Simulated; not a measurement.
# 1T-CdI2 under bismuthene, AA: dipole of the cell against applied field, fitted and tested on a withheld row

System: 1T-CdI2 under bismuthene, AA, 2 I, 1 Cd and 2 Bi in the cell. Cell as run: a = 4.282, b = 4.282, c = 26.576 Å, angles 90.0, 90.0, 120.0°, 5 atoms. From the study “Stack of 1T-CdI2 under bismuthene, unshifted in a perpendicular field”.

Method: plane-wave DFT, r2SCAN-D4, built-in PAW; response to a field along the normal, atoms held. The program's warnings: xc potential rough in thin density. Semilocal functionals give gaps that are too small, and excitons are not included. Spin-orbit coupling is left out, which matters for the bands of elements this heavy.

Results; the value marked ? is withheld:

| applied field (V/Å) | dipole of the cell (e·Å) |
| --- | --- |
| -0.05 | -0.0505 |
| 0 | -0.0063 |
| 0.05 | 0.0380 |
| 0.1 | ? |
| 0.2 | 0.1719 |
| 0.3 | 0.2623 |

Q: Fit the rows given and predict the dipole of the cell at applied field = 0.1 V/Å.

**Law.** In a weak field the induced dipole is proportional to the field, so the points should lie on a straight line whose intercept is the permanent dipole. In symbols, p = c0 + c1 F, with dipole of the cell in e·Å.

**Fit.** Least squares on 5 rows: the means are 0.1 for F and 0.08308 for the value; the sums about the means are Sxx = 0.085 and Sxy = 0.075955. So c1 = Sxy/Sxx = 0.893588 and c0 = 0.08308 − c1 × 0.1 = -0.0062788.

| applied field (V/Å) | computed | fit | computed − fit |
| --- | --- | --- | --- |
| -0.05 | -0.0505 | -0.05096 | 0.00046 |
| 0 | -0.0063 | -0.00628 | -0.00002 |
| 0.05 | 0.0380 | 0.03840 | -0.00040 |
| 0.2 | 0.1719 | 0.17244 | -0.00054 |
| 0.3 | 0.2623 | 0.26180 | 0.00050 |

The slope, 0.894 e Å²/V, is the response of the cell; times 14.40 eV Å it is a polarisability volume α of 12.9 Å³. Over the cell's area of 15.88 Å², 4πα/A = 10.2 Å, which in a slab model is d (1 − 1/ε).

**Prediction.** At applied field = 0.1 V/Å the law predicts 0.08308 e·Å. The computed value is 0.0825 e·Å, 0.00058 below the prediction (0.7 % of it). The row lies between fitted rows, so this is an interpolation. The miss is 1.4 times the rms residual of the fit, 0.00043.

Measured cost of this study's runs, whether or not they are used above (r2SCAN-D4, CdBi2I2, 5 atoms, k-mesh 12×12×1, cutoff 500 eV), all on 4 threads of Intel Xeon Platinum 8488C (Sapphire Rapids), shared host:

| run | runs | wall time |
| --- | --- | --- |
| SCF, bands and DOS | 2 | 39 s each |
| SCF and bands | 4 | 30 to 37 s each |

[Hosts, paths, dates, database ids (printed as entryN), source tags and the programs' standing remarks are cut or masked in the printed files.]

[Maps of the electrostatic potential energy from the program leave out the sawtooth potential of an applied field or a dipole correction, so their vacuum need not be flat; planar profiles and work functions include it.]
